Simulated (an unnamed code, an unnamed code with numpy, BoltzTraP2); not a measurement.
# Strain and the band edges of BiB (invented, zincblende type)

Aim: how do the band edges of BiB (invented, zincblende type) move and split under small strains? The cell was relaxed beforehand at this level; its volume lies 5.4 % over that of the starting entry.

Main program and level: unnamed code; DFT PBE, scalar-relativistic, plane waves, PAW.

Most raw output is cut from this account.

### 1. Starting point

The structure is cubic, space group F-43m (No. 216). The conventional cell has a = 5.522 Å, b = 5.522 Å, c = 5.522 Å, α = 90.00°, β = 90.00°, γ = 90.00°. B has 4 Bi at 2.39 Å nearest. Nearest to Bi lie 4 B at 2.39 Å. Farther neighbours are not listed.

### 2. Tight relaxation

The runs that follow take small differences, which need a base closer to rest than an ordinary relaxation gives.

The input, input.yaml:

```yaml
crystal:
  lattice:
    - [0.0, 2.7610724681, 2.7610724681]
    - [2.7610724681, 0.0, 2.7610724681]
    - [2.7610724681, 2.7610724681, 0.0]
  atoms:
    - { symbol: B, position: [0.0, 0.0, 0.0] }
    - { symbol: Bi, position: [0.75, 0.75, 0.75] }
kpoints:
  mp_grid: { grid: [12, 12, 12] }
hamiltonian:
  xc: pbe
scf:
  occupations: { method: gaussian, width: 0.01 }
output:
  forces: true
  stress: true
  eigenvalues: true
relax:
  adjacent_minimum: "off"
  f_tol: 0.001
  max_steps: 60
  cell: { stress_tol: 0.01 }
```

Command:

```sh
> dft run input.yaml --threads 2 --pin off --max-ram 5120MiB --backend cpu --events-out ev --progress --plain --runs-dir out
```

Run time: 7.7 s. Hardware: 2 threads of Arm Neoverse V2, shared host; peak memory 0.36 GiB.

Little changed from the start: no atom moved by 0.005 Å and no cell edge by 0.1 %.

This step gave:

```
free energy                         : -12550.8785 eV
pressure                            : 4.22e-7 GPa
energy per atom                     : -6275.4392 eV
volume per atom                     : 21.06 Å³
VBM k                               : 0, 0, 0
CBM k                               : 0, 0, 0
gap on the ground-state mesh        : 0.1537 eV
direct gap on the ground-state mesh : 0.1537 eV
```

### 3. Effective masses

The curvature is taken from levels at small steps around each extremum, in 13 directions and at two step lengths.

The input, input.yaml:

```yaml
crystal:
  lattice:
    - [0.0, 2.761354974, 2.761354974]
    - [2.761354974, 0.0, 2.761354974]
    - [2.761354974, 2.761354974, 0.0]
  atoms:
    - { symbol: B, position: [0.0, 0.0, 0.0] }
    - { symbol: Bi, position: [0.75, 0.75, 0.75] }
kpoints:
  mp_grid: { grid: [12, 12, 12] }
hamiltonian:
  xc: pbe
scf:
  occupations: { method: gaussian, width: 0.01 }
  n_extra_bands: 8
output:
  eigenvalues: true
  eigenstates:
    kpoints:
      - [0.0, 0.0, 0.0]
      - [0.0, 0.003515866, 0.003515866]
      - [0.003515866, 0.0, 0.003515866]
      - [0.003515866, 0.003515866, 0.0]
      - [0.002486093, 0.002486093, 0.004972186]
      - [-0.002486093, 0.002486093, 0.0]
      - [0.002486093, 0.004972186, 0.002486093]
      - [-0.002486093, 0.0, 0.002486093]
      [... 204 more points cut here ...]
checkpoint:
  read: start.run
  write: ck
  compress: false
  write_wavefunctions: false
  write_every: 100000
```

Wall time 6.5 s (2 threads); peak memory 0.34 GiB; 13 s of CPU time.

This step gave:

```yaml
gap: 0.1537 eV
least_direct_gap_at_the_extrema: 0.1537 eV
```

Principal masses from central differences at 0.008 and 0.03 1/Å; none where several bands meet, where no mass tensor could be fitted or where the gap at the point is too small for a parabola. Band extrema:

```tsv
band	point	k1	k2	k3	valleys in the zone	degeneracy	E - E_VBM (eV)	direct gap there (eV)	m1 (m_e)	m2 (m_e)	m3 (m_e)	DOS mass of one valley (m_e)	conductivity mass (m_e)	non-parabolicity (1/eV)
conduction	Γ	0	0	0	1	1	0.1537	0.1537	0.0129	0.0129	0.0129	0.0129	0.0129	5.7
conduction	L	0	0	-0.5	4	1	0.3503	1.919	0.103	0.103	2.47	0.296	0.151	0.54
conduction	Γ-X 0.79	0	0.394	0.394	6	1	0.727	3.892	0.214	0.214	1.3	0.391	0.297	-
valence	Γ	0	0	0	1	3	0	0.1537	-	-	-	-	-	-
```

The refined gap is 0.154 eV, within a few meV of the value on the ground-state mesh. The valence top is threefold here, which spin–orbit coupling would split.

### 4. Strained cell: uniform, +0.5 %

Uniform scaling of the cell gives the volume potentials and the stiffness against it.

The cell differs from the one that the last finished run ended in (a 3.905 → 3.925 Å, b 3.905 → 3.925 Å, c 3.905 → 3.925 Å).

The input, input.yaml:

```yaml
crystal:
  lattice:
    - [0.0, 2.7751617489, 2.7751617489]
    - [2.7751617489, 0.0, 2.7751617489]
    - [2.7751617489, 2.7751617489, 0.0]
  atoms:
    - { symbol: B, position: [0.0, 0.0, 0.0] }
    - { symbol: Bi, position: [0.75, 0.75, 0.75] }
kpoints:
  mp_grid: { grid: [8, 8, 8] }
hamiltonian:
  xc: pbe
scf:
  occupations: { method: gaussian, width: 0.01 }
  n_extra_bands: 8
output:
  forces: true
  stress: true
  eigenvalues: true
  eigenstates:
    kpoints:
      - [0.0, 0.0, 0.0]
      - [0.0, 0.5, 0.0]
      - [0.5, 0.0, 0.0]
      - [0.0, 0.0, 0.5]
      - [0.5, 0.5, 0.5]
      - [0.0, 0.393952568, 0.393952568]
      - [0.393952568, 0.0, 0.393952568]
      - [0.393952568, 0.393952568, 0.0]
      - [0.0, 0.0, 0.0]
  write_potential: true
  volumetric_format: npy
```

The job ended after 1.8 s (2 threads; peak memory 0.3 GiB).

From the run's Fermi level; bands 1 to 9 are filled. Levels at the listed points:

```tsv
k1	k2	k3	band 7 (eV)	band 8 (eV)	band 9 (eV)	band 10 (eV)	band 11 (eV)	band 12 (eV)
0	0	0	-0.0222	-0.0222	-0.0222	0.0198	2.742	2.742
0	0.5	0	-7.512	-1.565	-1.565	0.2748	4.091	4.091
0.5	0	0	-7.512	-1.565	-1.565	0.2748	4.091	4.091
0	0	0.5	-7.512	-1.565	-1.565	0.2748	4.091	4.091
0.5	0.5	0.5	-7.512	-1.565	-1.565	0.2748	4.091	4.091
0	0.394	0.394	-6.855	-3.134	-3.134	0.7121	1.498	7.686
0.394	0	0.394	-6.855	-3.134	-3.134	0.7121	1.498	7.686
0.394	0.394	0	-6.855	-3.134	-3.134	0.7121	1.498	7.686
0	0	0	-0.0222	-0.0222	-0.0222	0.0198	2.742	2.742
```

The pressure is -1.14 GPa.

The run ends at a pressure of -1.14 GPa.

### 5. Strained cell: uniform, -0.5 %

The same strain reversed: the difference of the two runs gives the linear term.

The cell differs from the one that the last finished run ended in (a 3.925 → 3.886 Å, b 3.925 → 3.886 Å, c 3.925 → 3.886 Å).

Changes to input.yaml since step 4:

```diff
@@ -2,5 +2,5 @@
   lattice:
-    - [0.0, 2.7751617489, 2.7751617489]
-    - [2.7751617489, 0.0, 2.7751617489]
-    - [2.7751617489, 2.7751617489, 0.0]
+    - [0.0, 2.7475481992, 2.7475481992]
+    - [2.7475481992, 0.0, 2.7475481992]
+    - [2.7475481992, 2.7475481992, 0.0]
   atoms:
```

The job ended after 1.3 s (2 threads; peak memory 0.3 GiB).

From the run's Fermi level; bands 1 to 9 are filled. Levels at the listed points:

```tsv
k1	k2	k3	band 7 (eV)	band 8 (eV)	band 9 (eV)	band 10 (eV)	band 11 (eV)	band 12 (eV)
0	0	0	-0.1336	-0.1336	-0.1336	0.1332	2.674	2.674
0	0.5	0	-7.798	-1.729	-1.729	0.2712	4.034	4.034
0.5	0	0	-7.798	-1.729	-1.729	0.2712	4.034	4.034
0	0	0.5	-7.798	-1.729	-1.729	0.2712	4.034	4.034
0.5	0.5	0.5	-7.798	-1.729	-1.729	0.2712	4.034	4.034
0	0.394	0.394	-7.059	-3.354	-3.354	0.5842	1.392	7.76
0.394	0	0.394	-7.059	-3.354	-3.354	0.5842	1.392	7.76
0.394	0.394	0	-7.059	-3.354	-3.354	0.5842	1.392	7.76
0	0	0	-0.1336	-0.1336	-0.1336	0.1332	2.674	2.674
```

The pressure is 1.06 GPa.

The run ends at a pressure of 1.06 GPa.

### 6. Strained cell: along z, +0.5 %

A stretch along z lowers the symmetry: it can split degenerate edges and shift valleys on the z axis against those on x and y.

The cell differs from the one that the last finished run ended in (a 3.886 → 3.915 Å, b 3.886 → 3.915 Å, c 3.886 → 3.905 Å).

Changes to input.yaml since step 5:

```diff
@@ -2,5 +2,5 @@
   lattice:
-    - [0.0, 2.7475481992, 2.7475481992]
-    - [2.7475481992, 0.0, 2.7475481992]
-    - [2.7475481992, 2.7475481992, 0.0]
+    - [0.0, 2.761354974, 2.7751617489]
+    - [2.761354974, 0.0, 2.7751617489]
+    - [2.761354974, 2.761354974, 0.0]
   atoms:
```

It took 2.3 s on 2 threads; peak memory 0.34 GiB; 4.4 s of CPU time.

From the run's Fermi level; bands 1 to 9 are filled. Levels at the listed points:

```tsv
k1	k2	k3	band 7 (eV)	band 8 (eV)	band 9 (eV)	band 10 (eV)	band 11 (eV)	band 12 (eV)
0	0	0	-0.0914	-0.052	-0.052	0.0513	2.704	2.704
0	0.5	0	-7.612	-1.648	-1.603	0.2667	4.052	4.08
0.5	0	0	-7.612	-1.648	-1.603	0.2667	4.052	4.08
0	0	0.5	-7.612	-1.648	-1.603	0.2667	4.052	4.08
0.5	0.5	0.5	-7.612	-1.648	-1.603	0.2667	4.052	4.08
0	0.394	0.394	-6.918	-3.228	-3.22	0.6471	1.449	7.664
0.394	0	0.394	-6.918	-3.228	-3.22	0.6471	1.449	7.664
0.394	0.394	0	-6.949	-3.19	-3.19	0.6975	1.475	7.704
0	0	0	-0.0914	-0.052	-0.052	0.0513	2.704	2.704
```

The run ends at a pressure of -0.45 GPa.

### 7. Strained cell: along z, -0.5 %

The cell differs from the one that the last finished run ended in (a 3.915 → 3.895 Å, b 3.915 → 3.895 Å, γ 59.8 → 60.2°).

Changes to input.yaml since step 6:

```diff
@@ -2,4 +2,4 @@
   lattice:
-    - [0.0, 2.761354974, 2.7751617489]
-    - [2.761354974, 0.0, 2.7751617489]
+    - [0.0, 2.761354974, 2.7475481992]
+    - [2.761354974, 0.0, 2.7475481992]
     - [2.761354974, 2.761354974, 0.0]
```

Wall time 2.1 s (2 threads); peak memory 0.33 GiB; 4.1 s of CPU time.

From the run's Fermi level; bands 1 to 9 are filled. Levels at the listed points:

```tsv
k1	k2	k3	band 7 (eV)	band 8 (eV)	band 9 (eV)	band 10 (eV)	band 11 (eV)	band 12 (eV)
0	0	0	-0.1219	-0.1219	-0.0826	0.0826	2.666	2.693
0	0.5	0	-7.714	-1.709	-1.665	0.2589	4.026	4.056
0.5	0	0	-7.714	-1.709	-1.665	0.2589	4.026	4.056
0	0	0.5	-7.714	-1.709	-1.665	0.2589	4.026	4.056
0.5	0.5	0.5	-7.714	-1.709	-1.665	0.2589	4.026	4.056
0	0.394	0.394	-7.014	-3.286	-3.277	0.6318	1.424	7.681
0.394	0	0.394	-7.014	-3.286	-3.277	0.6318	1.424	7.681
0.394	0.394	0	-6.982	-3.315	-3.315	0.5806	1.398	7.723
0	0	0	-0.1219	-0.1219	-0.0826	0.0826	2.666	2.693
```

The run ends at a pressure of 0.29 GPa.

### 8. Strained cell: shear along [111], +0.5 %

A shear along [111] gives the trigonal potential and C44. The ions follow it, since the sublattices can shift against each other.

The cell differs from the one that the last finished run ended in (a 3.895 → 3.925 Å, b 3.895 → 3.925 Å, c 3.905 → 3.925 Å, α 59.9 → 59.3°, β 59.9 → 59.3°, γ 60.2 → 59.3°).

Changes to input.yaml since step 7:

```diff
@@ -2,5 +2,5 @@
   lattice:
-    - [0.0, 2.761354974, 2.7475481992]
-    - [2.761354974, 0.0, 2.7475481992]
-    - [2.761354974, 2.761354974, 0.0]
+    - [0.0276135497, 2.7751617489, 2.7751617489]
+    - [2.7751617489, 0.0276135497, 2.7751617489]
+    - [2.7751617489, 2.7751617489, 0.0276135497]
   atoms:
@@ -32 +32,5 @@
   volumetric_format: npy
+relax:
+  adjacent_minimum: "off"
+  f_tol: 0.002
+  max_steps: 30
```

Run time: 6.3 s. Hardware: 2 threads; peak memory 0.36 GiB.

From the run's Fermi level; bands 1 to 9 are filled. Levels at the listed points:

```tsv
k1	k2	k3	band 7 (eV)	band 8 (eV)	band 9 (eV)	band 10 (eV)	band 11 (eV)	band 12 (eV)
0	0	0	-0.1509	-0.0571	-0.0571	0.0565	2.59	2.76
0	0.5	0	-7.661	-1.704	-1.66	0.2136	3.998	4.065
0.5	0	0	-7.661	-1.704	-1.66	0.2136	3.998	4.065
0	0	0.5	-7.661	-1.704	-1.66	0.2136	3.998	4.065
0.5	0.5	0.5	-7.672	-1.579	-1.579	0.4065	4.12	4.12
0	0.394	0.394	-6.966	-3.311	-3.195	0.6314	1.444	7.617
0.394	0	0.394	-6.966	-3.311	-3.195	0.6314	1.444	7.617
0.394	0.394	0	-6.966	-3.311	-3.195	0.6314	1.444	7.617
0	0	0	-0.1509	-0.0571	-0.0571	0.0565	2.59	2.76
```

The relaxation ends 0.2 meV an atom lower, with a largest force component of 4.1e-4 eV/Å.

### 9. Strained cell: shear along [111], -0.5 %

The cell differs from the one that the last finished run ended in (a 3.925 → 3.886 Å, b 3.925 → 3.886 Å, c 3.925 → 3.886 Å, α 59.3 → 60.7°, β 59.3 → 60.7°, γ 59.3 → 60.7°).

Changes to input.yaml since step 8:

```diff
@@ -2,5 +2,5 @@
   lattice:
-    - [0.0276135497, 2.7751617489, 2.7751617489]
-    - [2.7751617489, 0.0276135497, 2.7751617489]
-    - [2.7751617489, 2.7751617489, 0.0276135497]
+    - [-0.0276135497, 2.7475481992, 2.7475481992]
+    - [2.7475481992, -0.0276135497, 2.7475481992]
+    - [2.7475481992, 2.7475481992, -0.0276135497]
   atoms:
```

Elapsed: 7.8 s, on 2 threads; peak memory 0.36 GiB; 15 s of CPU time.

From the run's Fermi level; bands 1 to 9 are filled. Levels at the listed points:

```tsv
k1	k2	k3	band 7 (eV)	band 8 (eV)	band 9 (eV)	band 10 (eV)	band 11 (eV)	band 12 (eV)
0	0	0	-0.1312	-0.1312	-0.0442	0.0442	2.625	2.625
0	0.5	0	-7.681	-1.666	-1.622	0.296	4.03	4.096
0.5	0	0	-7.681	-1.666	-1.622	0.296	4.03	4.096
0	0	0.5	-7.681	-1.666	-1.622	0.296	4.03	4.096
0.5	0.5	0.5	-7.667	-1.748	-1.748	0.1048	3.97	3.97
0	0.394	0.394	-6.98	-3.326	-3.207	0.6174	1.431	7.605
0.394	0	0.394	-6.98	-3.326	-3.207	0.6174	1.431	7.605
0.394	0.394	0	-6.98	-3.326	-3.207	0.6174	1.431	7.605
0	0	0	-0.1312	-0.1312	-0.0442	0.0442	2.625	2.625
```

The relaxation ends 0.3 meV an atom lower, with a largest force component of 5.0e-4 eV/Å.

### 10. Deformation potentials

Levels of different cells share no zero. Differences between bands need none; single edges are taken against the potential at the nuclei and a deep semicore band.

This step: DFT PBE, scalar-relativistic, plane waves, PAW (unnamed code with numpy post-processing).

This step gave:

- bulk modulus: 73.3 GPa
- conduction volume potential: -9.425 eV, from the deepest semicore band
- valence volume potential: -1.935 eV, from the deepest semicore band
- C11: 134.5 GPa
- C12: 42.8 GPa
- C44: 73.7 GPa
- shear deformation potential b: -2.625 eV (Bir-Pikus, valence band at Γ)
- shear deformation potential d: -3.481 eV (Bir-Pikus, valence band at Γ)
- Ξu of the L valleys: 14.40 eV, Herring-Vogt Xi_u of that conduction valley
- Ξu of the Δ valleys: 10.15 eV, Herring-Vogt Xi_u of that conduction valley
- volume deformation potential of the gap: -7.49 eV, dE_gap/dlnV
- pressure coefficient of the gap: 102.1 meV/GPa

Central differences at +-0.005; hydro per unit volume strain; trig: xy = yz = xz; mean over a degenerate set; potential at the nuclei: smooth potential under a Gaussian of 0.2 Å, mean over atoms; neither reference gives absolute potentials. Deformation, by row:

```tsv
strain	band	point	kx (Å⁻¹)	ky (Å⁻¹)	kz (Å⁻¹)	dE/d(strain), from the electrostatic potential at the nuclei (eV)	the same from the deepest semicore band (eV)	lowest branch less the mean (eV)	highest branch less the mean (eV)
hydro	conduction	Γ	0	0	0	-7.515	-9.425	-	-
hydro	conduction	L	-0.569	0.569	-0.569	-3.615	-5.526	-	-
hydro	conduction	Γ-X 0.79	0.896	0	0	0.526	-1.384	-	-
hydro	valence	Γ	0	0	0	-0.025	-1.935	0	0
zz	conduction	Γ	0	0	0	-7.515	-9.435	-	-
zz	conduction	L	-0.569	0.569	-0.569	-3.614	-5.534	-	-
zz	conduction	Γ-X 0.79	0.896	0	0	-2.858	-4.778	-	-
zz	conduction	Γ-X 0.79	0	0	0.896	7.297	5.377	-	-
zz	valence	Γ	0	0	0	-0.024	-1.945	-5.251	2.625
trig	conduction	Γ	0	0	0	-0.138	-0.134	-	-
trig	conduction	L	-0.569	0.569	-0.569	-9.601	-9.597	-	-
trig	conduction	L	-0.569	-0.569	-0.569	28.81	28.82	-	-
trig	conduction	Γ-X 0.79	0.896	0	0	0.041	0.045	-	-
trig	valence	Γ	0	0	0	0.022	0.026	-12.06	6.028
```

One per cent more volume, by uniform scaling, moves the gap of 0.15 eV by -75 meV.

### 11. Summary of results

```yaml
bulk_modulus: 73.3 GPa
conduction_volume_potential: -9.425 eV, from the deepest semicore band
valence_volume_potential: -1.935 eV, from the deepest semicore band
c11: 134.5 GPa
c12: 42.8 GPa
c44: 73.7 GPa
shear_deformation_potential_b: -2.625 eV (Bir-Pikus, valence band at Γ)
shear_deformation_potential_d: -3.481 eV (Bir-Pikus, valence band at Γ)
u_of_the_l_valleys: 14.40 eV, Herring-Vogt Xi_u of that conduction valley
u_of_the_delta_valleys: 10.15 eV, Herring-Vogt Xi_u of that conduction valley
volume_deformation_potential_of_the_gap: -7.49 eV, dE_gap/dlnV
pressure_coefficient_of_the_gap: 102.1 meV/GPa
```

In words: The gap changes by -7.49 eV per unit of uniform volume strain, and by 102 meV per GPa of hydrostatic pressure. Uniform shrinking of the cell opens the gap. Strain of the matching symmetry splits the higher L and Γ–X valleys, which are nearly empty at low doping. Differences between bands need no reference. Shifts of a single edge depend on the reference, and neither one used here is absolute. Spin–orbit coupling is left out, which can shift and split bands of the heavier elements. The structure was built on a prototype and is not known to exist; its stability against other structures was not tested.

[Launcher and loader lines and one remark on files are left out of these logs.]

[Logs are printed without paths, hosts, clocks, repeated set-up lines and the standing remarks that a program may print on its own settings, such as how far it seeks lower states.]

[Hosts, paths, dates, database ids (printed as entryN), source tags and the programs' standing remarks are cut or masked in the printed files.]
